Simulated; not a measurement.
# The 2H-WTe2 bilayer (2H stacking) between two gates, part 2 of 3

How do the bands of the 2H-WTe2 bilayer (2H stacking) follow a displacement field between two gates?

Plane-wave DFT, PBE-D3(BJ), built-in PAW.

So far. Step 2 (Relaxation): The lattice constant a goes from 3.550 to 3.505 Å.

## (3) Gated layer, displacement field 0, start network

The slab is cut off from its images along the normal. Two sheets of opposite charge stand for the gates, so the stack stays neutral in a displacement field; barriers ahead of the sheets keep electrons from leaking to them. The uncharged case sets the zero.

The cell differs from the one that the last finished run ended in (c 53.567 → 51.816 Å).

Contents of input.yaml:

```yaml
crystal:
  lattice:
    - [3.5047553961, 0.0, 0.0]
    - [-1.752377698, 3.0352072071, 0.0]
    - [0.0, 0.0, 51.8161379523]
  atoms:
    - { symbol: Te, position: [0.3333333333, 0.6666666667, 0.3985244909] }
    - { symbol: W, position: [0.0, 0.0, 0.433730093] }
    - { symbol: Te, position: [0.3333333333, 0.6666666667, 0.4689641467] }
    - { symbol: Te, position: [0.0, 0.0, 0.5310358533] }
    - { symbol: W, position: [0.3333333333, 0.6666666667, 0.566269907] }
    - { symbol: Te, position: [0.0, 0.0, 0.6014755091] }
  periodic: [true, true, false]
  symmetry: { detect: true }
kpoints:
  mp_grid: { grid: [24, 24, 1] }
  band_path:
    path: [[0, 0, 0], [0.5, 0, 0], [0.33333333, 0.33333333, 0], [0, 0, 0]]
    npoints: 16
hamiltonian:
  xc: pbe
  dispersion: d3bj
scf:
  occupations: { method: fermi_dirac, width: 0.02585 }
  convergence: { dr2_threshold: 1.0e-10 }
output:
  forces: true
  eigenvalues: true
  dos: { projected: true, e_range: [-3, 3], de: 0.01 }
  write_potential: true
  write_density: true
  volumetric_format: npy
  elf: true
external_charges:
  - { charge: 0, barrier: 10, axis: 3, height: 34.666, sigma: 0.25 }
  - { charge: 0, barrier: 10, axis: 3, height: 17.15, sigma: 0.25 }
```

Started as:

```sh
$ dft run input.yaml --threads 4 --pin off --max-ram 8192MiB --backend cpu --events-out ev --progress --plain --runs-dir out
```

Numbers of over 12 decimals in the logs are rounded to 6 here.

What it wrote:

```text
[...]
Crystal: 6 atoms, lattice volume = 551.202 Å³
Basis set: ecut = 420 eV, 10715 PW (Γ), exchange–correlation on 48×48×720 points (8 copies of the dense FFT grid, shifted against one another)
Bands: 56, of which v1, the nominal top of the filled ones, is band 46 counted from 1 (45 counted from 0)
Symmetry: 12 space group operations
[...]
k-points: 61 of 576
[...]
SCF iter   1: F=—  HF=-48692.554191 eV  |F-HF|=—  |Δ(HF+E_count)|=         —  Δρ=2.26e-3  dr2=4.66e-2  ethr=1.77e-3  ⟨swp⟩=20.7  Hψ=26076  notcnv=0  defer=21
[...]
SCF iter  12: F=-48692.564556 eV  HF=-48692.564556 eV  |F-HF|=2.26e-10  |Δ(HF+E_count)|=  4.07e-10  Δρ=2.32e-8  dr2=1.38e-11  ethr=1.00e-12  ⟨swp⟩=24.5  Hψ=28213  notcnv=0
SCF 1 converged in 12 iterations: F = -48692.564556 eV  dr2 = 1.38e-11
[...]
NSCF: frozen V_eff on 49 k-points
[...]
SCF converged after 12 iterations
Free energy (F): -48692.564556 eV
[...]
Internal energy: -48692.564556 eV  (E = F + TS)
E sigma→0 (E₀):  -48692.564556 eV
Fermi energy:    -4.028792 eV
[...]
--- Forces (eV/Å), atoms and charges each counted from 1 ---
  atom   1  Te     0.00000000    -0.00000000     0.01139231
  atom   2  W     -0.00000000     0.00000000     0.00335148
  atom   3  Te     0.00000000    -0.00000000    -0.00048321
  atom   4  Te    -0.00000000     0.00000000     0.00048321
  atom   5  W      0.00000000    -0.00000000    -0.00335148
  atom   6  Te    -0.00000000     0.00000000    -0.01139231
  external charge   1     0.00000000     0.00000000     0.01508427
  external charge   2     0.00000000     0.00000000    -0.01507674
  max |Σ_I F_I| component, the external charges' with the atoms': 7.54e-6 eV/Å
--- Band table (eV; the first three rows and the last of 61) ---
  k-point 0: bands = [... 42 lower, -5.3990, -5.3990, -5.3635, -4.5326, -1.4760, -1.4760, -1.3683, -1.3683, ... 6 higher]
  k-point 1: bands = [... 42 lower, -5.4343, -5.4141, -5.3379, -4.5434, -1.5789, -1.4756, -1.4698, -1.3419, ... 6 higher]
  k-point 2: bands = [... 42 lower, -5.4987, -5.4000, -5.3163, -4.5949, -1.8036, -1.7430, -1.6866, -1.6326, ... 6 higher]
  k-point 60: bands = [... 42 lower, -6.5416, -6.5416, -4.7045, -4.5077, -3.3646, -3.3646, -2.9525, -2.2791, ... 6 higher]
```

The job ended after 2.1 min (4 threads of Arm Neoverse V1, shared host; peak memory 2.1 GiB; 8.2 min of CPU time).

This step gave:

```
gap on the k-mesh                                                                   : 0.9844 eV
gap along the path                                                                  : 0.9723 eV
smallest direct gap along the path                                                  : 1.143 eV
gap, the smaller of path and mesh                                                   : 0.9723 eV
potential beyond the upper barrier and gate, less the barrier, from the Fermi level : 4.029 eV
```

Running mean over a fixed 2.7 Å (it still follows the layers) of the planar mean; beyond a gate it holds the 10 eV model barrier. Electron's electrostatic potential energy less the Fermi level against z:

z (Å), electron's electrostatic potential energy less the Fermi level (eV) and a bar from the least value:
```
        4       14.0 ##############################
        6       14.0 ##############################
        8       14.0 ##############################
       10       14.0 ##############################
       12       14.0 ##############################
       14       14.0 ##############################
       16       13.1 #############################
       18        5.7 ###################
       20       -0.7 ##########
       22       -8.0 
       24       -4.7 #####
       26       -0.7 ##########
       28       -5.6 ###
       30       -7.6 
       32       -0.1 ###########
       34        6.5 ####################
       36       13.6 #############################
       38       14.0 ##############################
       40       14.0 ##############################
       42       14.0 ##############################
       44       14.0 ##############################
       46       14.0 ##############################
```

The density of states has structure finer than the step of the table below, so its rows give means over 0.2 eV, whole bins alone (the curve runs from -3 to 2.49 eV). Peaks (eV: height): -2.53: 11.2, -1.92: 10.6, -1.09: 10.6, 1.32: 14.3, 1.41: 15.8, 1.47: 12.4, 1.56: 17.9.

The density of states by energy, zero at the Fermi level of the run, which the smearing sets inside the gap; means over each step:

| energy (eV) | density of states (states/eV a cell) |
| --- | --- |
| -2.8 | 3.64 |
| -2.6 | 5.60 |
| -2.4 | 7.90 |
| -2.2 | 7.56 |
| -2.0 | 7.47 |
| -1.8 | 6.20 |
| -1.6 | 3.91 |
| -1.4 | 5.32 |
| -1.2 | 5.48 |
| -1.0 | 7.13 |
| -0.8 | 3.16 |
| -0.6 | 1.18 |
| -0.4 | 0.0162 |
| -0.2 | 0 |
| 0.0 | 0 |
| 0.2 | 0 |
| 0.4 | 0 |
| 0.6 | 1.39 |
| 0.8 | 3.26 |
| 1.0 | 4.51 |
| 1.2 | 7.06 |
| 1.4 | 9.38 |
| 1.6 | 9.84 |
| 1.8 | 6.31 |
| 2.0 | 5.09 |
| 2.2 | 5.79 |

Projected DOS per atom over height of the atomic layer and energy from the Fermi level. Layers: Te W Te Te W Te from below.

Ten even steps from '0' (0.00 states/eV) to '9' (3.21 states/eV), each cell a mean:
```
121121
142241
141141
291192
191191
151151
040040
010010
000000
000000
000000
000000
010010
141141
252252
241142
121121
242242
343343
343343
232232
131131
```
Columns: height of the atomic layer (Å) from 20.6 to 31.2 (not evenly spaced); rows upwards: energy from the Fermi level (eV) from -2.98 to 2.47.

Electronic bands along the path, in eV, zero at the Fermi level of the run, which the smearing sets inside the gap:

```csv
point,band 43,band 44,band 45,band 46,band 47,band 48,band 49,band 50
Γ,-1.37,-1.37,-1.33,-0.50,2.55,2.55,2.66,2.66
halfway,-1.66,-1.60,-1.55,-1.43,0.94,1.26,1.62,1.83
M,-1.63,-1.57,-1.10,-0.90,1.29,1.32,1.47,1.69
halfway,-2.55,-2.36,-0.98,-0.77,1.12,1.18,1.62,1.82
K,-2.51,-2.51,-0.68,-0.48,0.66,0.66,1.08,1.75
halfway,-1.71,-1.60,-1.21,-1.11,0.58,0.99,1.40,1.54
Γ,-1.37,-1.37,-1.33,-0.50,2.55,2.55,2.66,2.66
```

Valence density in the ca plane at fractional y = 0.667, with atoms of Te and W within 0.2 Å of it. It is the smooth field of the valence electrons, not physical close to the nuclei.

Ten steps, logarithmic in the rise over the least value, from '0' (0 e/Å³) to '9' (14 e/Å³), each cell a mean:
```
00000000000000000011222233222111000112332221
00000000000000000011112233221111000122332211
00000000000000000112222222222221100112222222
00000000000000001234432222223443210011222234
00000000000000012368753211236875311001112467
00000000000000012489973211248997421000112577
00000000000000012479963211237997321000112477
00000000000000001346643222234664210011122356
00000000000000001123322222223332110012222223
```
Columns run along c (16.0 Å, from fractional 0.26 to 0.57 of the cell), rows up along a (3.5 Å). Atoms in or near the plane, at fractional coordinates: Te at (0.40, 0.33), Te at (0.47, 0.33), W at (0.57, 0.33).

Electrostatic potential energy in the ca plane at fractional y = 0.667, with atoms of Te and W within 0.2 Å of it. With pseudopotentials it is smooth inside the atoms' cores, unlike the true potential.

Ten even steps from '0' (-26 eV) to '9' (12 eV), each cell a mean:
```
99999999987666666655555323455555666653224555
99999999987666666666555322355566666653124556
99999999987666666554455433455445666654334554
99999999987666665410024555541002466665555410
99999999987666665137712555412772256666654100
99999999987666664189961455407996156666654000
99999999987666664169941555405994156666654000
99999999987666665213203555520221356665555200
99999999987666666532245444443224566655445432
```
Columns run along c (16.0 Å, from fractional 0.26 to 0.57 of the cell; values clipped at the 3rd and 97th percentile), rows up along a (3.5 Å). Atoms in or near the plane, at fractional coordinates: Te at (0.40, 0.33), Te at (0.47, 0.33), W at (0.57, 0.33).

ELF in the ca plane at fractional y = 0.667, with atoms of Te and W within 0.2 Å of it. It is the smooth field of the valence electrons, not physical close to the nuclei.

Values, 5 rows by 16 columns, each cell a mean:
```
0.00 0.00 0.00 0.00 0.01 0.05 0.21 0.34 0.20 0.20 0.33 0.21 0.18 0.61 0.51 0.41
0.00 0.00 0.00 0.00 0.03 0.29 0.51 0.50 0.31 0.28 0.50 0.47 0.19 0.53 0.54 0.32
0.00 0.00 0.00 0.01 0.21 0.74 0.53 0.24 0.40 0.37 0.28 0.45 0.36 0.18 0.34 0.50
0.00 0.00 0.00 0.01 0.26 0.79 0.44 0.13 0.37 0.34 0.18 0.36 0.40 0.10 0.27 0.49
0.00 0.00 0.00 0.00 0.09 0.52 0.62 0.48 0.39 0.35 0.49 0.57 0.24 0.40 0.50 0.35
```
Columns run along c (16.0 Å, from fractional 0.26 to 0.57 of the cell), rows up along a (3.5 Å). Atoms in or near the plane, at fractional coordinates: Te at (0.40, 0.33), Te at (0.47, 0.33), W at (0.57, 0.33).

The gap, the smaller of path and mesh, is 0.972 eV.

## (4) Gated layer, displacement field 0.905 V/nm

Edit input.yaml of step 3 so:

```diff
@@ -28,3 +28,2 @@
   eigenvalues: true
-  dos: { projected: true, e_range: [-3, 3], de: 0.01 }
   write_potential: true
@@ -32,5 +31,6 @@
   volumetric_format: npy
-  elf: true
 external_charges:
   - { charge: 0, barrier: 10, axis: 3, height: 34.666, sigma: 0.25 }
+  - { charge: -0.005319, axis: 3, height: 36.166, sigma: 0.5 }
   - { charge: 0, barrier: 10, axis: 3, height: 17.15, sigma: 0.25 }
+  - { charge: 0.005319, axis: 3, height: 15.65, sigma: 0.5 }
```

What it wrote:

```text
[...]
Crystal: 6 atoms, lattice volume = 551.202 Å³
Basis set: ecut = 420 eV, 10715 PW (Γ), exchange–correlation on 48×48×720 points (8 copies of the dense FFT grid, shifted against one another)
Bands: 56, of which v1, the nominal top of the filled ones, is band 46 counted from 1 (45 counted from 0)
Symmetry: 6 space group operations
k-points: 61 of 576 (time reversal used)
[...]
SCF iter   1: F=—  HF=-48693.345437 eV  |F-HF|=—  |Δ(HF+E_count)|=         —  Δρ=1.51e-2  dr2=4.63e0  ethr=3.10e-3  ⟨swp⟩=21.1  Hψ=26894  notcnv=0
[...]
SCF iter  18: F=-48692.562762 eV  HF=-48692.562762 eV  |F-HF|=2.91e-10  |Δ(HF+E_count)|=  1.89e-10  Δρ=2.97e-8  dr2=4.18e-11  ethr=1.00e-12  ⟨swp⟩=8.4  Hψ=18811  notcnv=0
SCF 1 converged in 18 iterations: F = -48692.562762 eV  dr2 = 4.18e-11
[...]
SCF converged after 18 iterations
Free energy (F): -48692.562762 eV
[...]
Internal energy: -48692.562762 eV  (E = F + TS)
E sigma→0 (E₀):  -48692.562762 eV
Fermi energy:    -4.028930 eV
[...]
--- Forces (eV/Å), atoms and charges each counted from 1 ---
  atom   1  Te     0.00000000    -0.00000000     0.01773361
  atom   2  W      0.00000000     0.00000000    -0.00842026
  atom   3  Te     0.00000000    -0.00000000     0.00559810
  atom   4  Te    -0.00000000     0.00000000     0.00619746
  atom   5  W     -0.00000000    -0.00000000    -0.01507200
  atom   6  Te    -0.00000000     0.00000000    -0.00458883
  external charge   1     0.00000000     0.00000000     0.01437541
  external charge   2     0.00000000     0.00000000    -0.00024097
  external charge   3     0.00000000     0.00000000    -0.01582422
  external charge   4     0.00000000     0.00000000     0.00024023
  max |Σ_I F_I| component, the external charges' with the atoms': 1.48e-6 eV/Å
--- Band table (eV; the first three rows and the last of 61) ---
  k-point 0: bands = [... 42 lower, -5.3834, -5.3834, -5.3634, -4.5325, -1.4816, -1.4816, -1.3658, -1.3658, ... 6 higher]
  k-point 1: bands = [... 42 lower, -5.4228, -5.4093, -5.3317, -4.5433, -1.5846, -1.4738, -1.4736, -1.3456, ... 6 higher]
  k-point 2: bands = [... 42 lower, -5.5012, -5.4072, -5.3079, -4.5949, -1.8124, -1.7469, -1.6837, -1.6250, ... 6 higher]
  k-point 60: bands = [... 42 lower, -6.5675, -6.5163, -4.7086, -4.5046, -3.3920, -3.3382, -2.9541, -2.2785, ... 6 higher]
```

It took 2.5 min on 4 threads; peak memory 1.8 GiB.

This step gave:

```yaml
gap_on_the_k_mesh: 0.9793 eV
gap_along_the_path: 0.9673 eV
smallest_direct_gap_along_the_path: 1.113 eV
gap_the_smaller_of_path_and_mesh: 0.9673 eV
potential_beyond_the_upper_barrier_and_gate_less_the_barrier_from_the_fermi_level: 4.392 eV
```

The electronic bands at the labelled points (eV, zero at the Fermi level of the run, which the smearing sets inside the gap):

```
  point  band 43  band 44  band 45  band 46  band 47  band 48  band 49  band 50
      Γ    -1.35    -1.35    -1.33    -0.50     2.55     2.55     2.66     2.66
halfway    -1.68    -1.59    -1.55    -1.43     0.94     1.26     1.62     1.84
      M    -1.64    -1.56    -1.10    -0.90     1.28     1.34     1.46     1.69
halfway    -2.55    -2.36    -0.99    -0.77     1.11     1.19     1.62     1.81
      K    -2.54    -2.49    -0.68    -0.48     0.64     0.69     1.07     1.75
halfway    -1.72    -1.59    -1.21    -1.10     0.58     0.99     1.40     1.54
      Γ    -1.35    -1.35    -1.33    -0.50     2.55     2.55     2.66     2.66
```

The gap, the smaller of path and mesh, is 0.967 eV.

## (5) Gated layer, displacement field 1.81 V/nm

Edit input.yaml of step 4 so:

```diff
@@ -33,4 +33,4 @@
   - { charge: 0, barrier: 10, axis: 3, height: 34.666, sigma: 0.25 }
-  - { charge: -0.005319, axis: 3, height: 36.166, sigma: 0.5 }
+  - { charge: -0.010638, axis: 3, height: 36.166, sigma: 0.5 }
   - { charge: 0, barrier: 10, axis: 3, height: 17.15, sigma: 0.25 }
-  - { charge: 0.005319, axis: 3, height: 15.65, sigma: 0.5 }
+  - { charge: 0.010638, axis: 3, height: 15.65, sigma: 0.5 }
```

What it wrote:

```text
[...]
Crystal: 6 atoms, lattice volume = 551.202 Å³
Basis set: ecut = 420 eV, 10715 PW (Γ), exchange–correlation on 48×48×720 points (8 copies of the dense FFT grid, shifted against one another)
Bands: 56, of which v1, the nominal top of the filled ones, is band 46 counted from 1 (45 counted from 0)
Symmetry: 6 space group operations
k-points: 61 of 576 (time reversal used)
[...]
--- Band table (eV; the first three rows and the last of 61) ---
  k-point 0: bands = [... 42 lower, -5.3630, -5.3597, -5.3597, -4.5324, -1.4963, -1.4963, -1.3603, -1.3603, ... 6 higher]
  k-point 1: bands = [... 42 lower, -5.4049, -5.3991, -5.3159, -4.5433, -1.5998, -1.4845, -1.4713, -1.3532, ... 6 higher]
  k-point 2: bands = [... 42 lower, -5.5095, -5.4223, -5.2886, -4.5949, -1.8339, -1.7602, -1.6730, -1.6069, ... 6 higher]
  k-point 60: bands = [... 42 lower, -6.5939, -6.4915, -4.7200, -4.4963, -3.4204, -3.3127, -2.9588, -2.2768, ... 6 higher]
[key lines of the parts left out:]
SCF converged after 17 iterations
Free energy (F): -48692.557381 eV
Fermi energy:    -4.029300 eV
```

Wall time 2.3 min (4 threads); peak memory 1.8 GiB.

The electronic bands at the labelled points (eV, zero at the Fermi level of the run, which the smearing sets inside the gap):

```csv
point,band 43,band 44,band 45,band 46,band 47,band 48,band 49,band 50
Γ,-1.33,-1.33,-1.33,-0.50,2.53,2.53,2.67,2.67
halfway,-1.70,-1.57,-1.56,-1.42,0.93,1.27,1.61,1.84
M,-1.66,-1.54,-1.12,-0.89,1.25,1.36,1.45,1.70
halfway,-2.56,-2.35,-1.00,-0.76,1.09,1.21,1.61,1.79
K,-2.56,-2.46,-0.69,-0.47,0.61,0.72,1.07,1.75
halfway,-1.74,-1.58,-1.23,-1.08,0.57,0.99,1.38,1.53
Γ,-1.33,-1.33,-1.33,-0.50,2.53,2.53,2.67,2.67
```

The gap, the smaller of path and mesh, is 0.953 eV.

## (6) Gated layer, displacement field 2.71 V/nm

Edit input.yaml of step 5 so:

```diff
@@ -33,4 +33,4 @@
   - { charge: 0, barrier: 10, axis: 3, height: 34.666, sigma: 0.25 }
-  - { charge: -0.010638, axis: 3, height: 36.166, sigma: 0.5 }
+  - { charge: -0.015956, axis: 3, height: 36.166, sigma: 0.5 }
   - { charge: 0, barrier: 10, axis: 3, height: 17.15, sigma: 0.25 }
-  - { charge: 0.010638, axis: 3, height: 15.65, sigma: 0.5 }
+  - { charge: 0.015956, axis: 3, height: 15.65, sigma: 0.5 }
```

What it wrote:

```text
[...]
Crystal: 6 atoms, lattice volume = 551.202 Å³
Basis set: ecut = 420 eV, 10715 PW (Γ), exchange–correlation on 48×48×720 points (8 copies of the dense FFT grid, shifted against one another)
Bands: 56, of which v1, the nominal top of the filled ones, is band 46 counted from 1 (45 counted from 0)
Symmetry: 6 space group operations
k-points: 61 of 576 (time reversal used)
[...]
--- Band table (eV; the first three rows and the last of 61) ---
  k-point 0: bands = [... 42 lower, -5.3624, -5.3358, -5.3358, -4.5322, -1.5172, -1.5172, -1.3565, -1.3565, ... 6 higher]
  k-point 1: bands = [... 42 lower, -5.4029, -5.3753, -5.2957, -4.5432, -1.6214, -1.5012, -1.4738, -1.3607, ... 6 higher]
  k-point 2: bands = [... 42 lower, -5.4867, -5.4373, -5.2652, -4.5949, -1.8622, -1.7807, -1.6572, -1.5843, ... 6 higher]
  k-point 60: bands = [... 42 lower, -6.6207, -6.4675, -4.7373, -4.4841, -3.4496, -3.2883, -2.9665, -2.2741, ... 6 higher]
[key lines of the parts left out:]
SCF converged after 17 iterations
Free energy (F): -48692.548417 eV
Fermi energy:    -4.029859 eV
```

It took 2.3 min on 4 threads; peak memory 1.8 GiB; 8.9 min of CPU time.

Electronic bands along the path, in eV, zero at the Fermi level of the run, which the smearing sets inside the gap:

```
  point  band 43  band 44  band 45  band 46  band 47  band 48  band 49  band 50
      Γ    -1.33    -1.31    -1.31    -0.50     2.51     2.51     2.67     2.67
halfway    -1.72    -1.57    -1.55    -1.40     0.92     1.28     1.59     1.83
      M    -1.69    -1.51    -1.13    -0.87     1.22     1.39     1.44     1.71
halfway    -2.58    -2.33    -1.01    -0.75     1.06     1.23     1.61     1.77
      K    -2.59    -2.44    -0.71    -0.45     0.58     0.74     1.06     1.76
halfway    -1.76    -1.56    -1.25    -1.07     0.56     1.00     1.37     1.52
      Γ    -1.33    -1.31    -1.31    -0.50     2.51     2.51     2.67     2.67
```

The gap, the smaller of path and mesh, is 0.931 eV.

## (7) Gated layer, displacement field 3.62 V/nm

Edit input.yaml of step 6 so:

```diff
@@ -28,2 +28,3 @@
   eigenvalues: true
+  dos: { projected: true, e_range: [-3, 3], de: 0.01 }
   write_potential: true
@@ -31,6 +32,7 @@
   volumetric_format: npy
+  elf: true
 external_charges:
   - { charge: 0, barrier: 10, axis: 3, height: 34.666, sigma: 0.25 }
-  - { charge: -0.015956, axis: 3, height: 36.166, sigma: 0.5 }
+  - { charge: -0.021275, axis: 3, height: 36.166, sigma: 0.5 }
   - { charge: 0, barrier: 10, axis: 3, height: 17.15, sigma: 0.25 }
-  - { charge: 0.015956, axis: 3, height: 15.65, sigma: 0.5 }
+  - { charge: 0.021275, axis: 3, height: 15.65, sigma: 0.5 }
```

What it wrote:

```text
[...]
Crystal: 6 atoms, lattice volume = 551.202 Å³
Basis set: ecut = 420 eV, 10715 PW (Γ), exchange–correlation on 48×48×720 points (8 copies of the dense FFT grid, shifted against one another)
Bands: 56, of which v1, the nominal top of the filled ones, is band 46 counted from 1 (45 counted from 0)
Symmetry: 6 space group operations
k-points: 61 of 576 (time reversal used)
[...]
--- Band table (eV; the first three rows and the last of 61) ---
  k-point 0: bands = [... 42 lower, -5.3617, -5.3126, -5.3126, -4.5320, -1.5420, -1.5420, -1.3584, -1.3584, ... 6 higher]
  k-point 1: bands = [... 42 lower, -5.4023, -5.3522, -5.2739, -4.5431, -1.6470, -1.5225, -1.4848, -1.3803, ... 6 higher]
  k-point 2: bands = [... 42 lower, -5.4637, -5.4492, -5.2407, -4.5949, -1.8944, -1.8046, -1.6398, -1.5600, ... 6 higher]
  k-point 60: bands = [... 42 lower, -6.6480, -6.4441, -4.7590, -4.4696, -3.4798, -3.2650, -2.9772, -2.2705, ... 6 higher]
[key lines of the parts left out:]
SCF converged after 17 iterations
Free energy (F): -48692.535866 eV
Fermi energy:    -4.030751 eV
```

Elapsed: 2.4 min, on 4 threads; peak memory 2 GiB; 9.4 min of CPU time.

The gap, the smaller of path and mesh, is 0.903 eV.

(Continued in part 3 of 3.)

[Logs are printed without paths, hosts, clocks, repeated set-up lines and the standing remarks that a program may print on its own settings, such as how far it seeks lower states.]

[Hosts, paths, dates, database ids (printed as entryN), source tags and the programs' standing remarks are cut or masked in the printed files.]

[Maps of the electrostatic potential energy from the program leave out the sawtooth potential of an applied field or a dipole correction, so their vacuum need not be flat; planar profiles and work functions include it.]

[The density of states shown here was stored with 400 of the rows of the run's finer table, so its peaks can read low, often by over a quarter, or be missed, and its means over a window can be off by a tenth or more.]
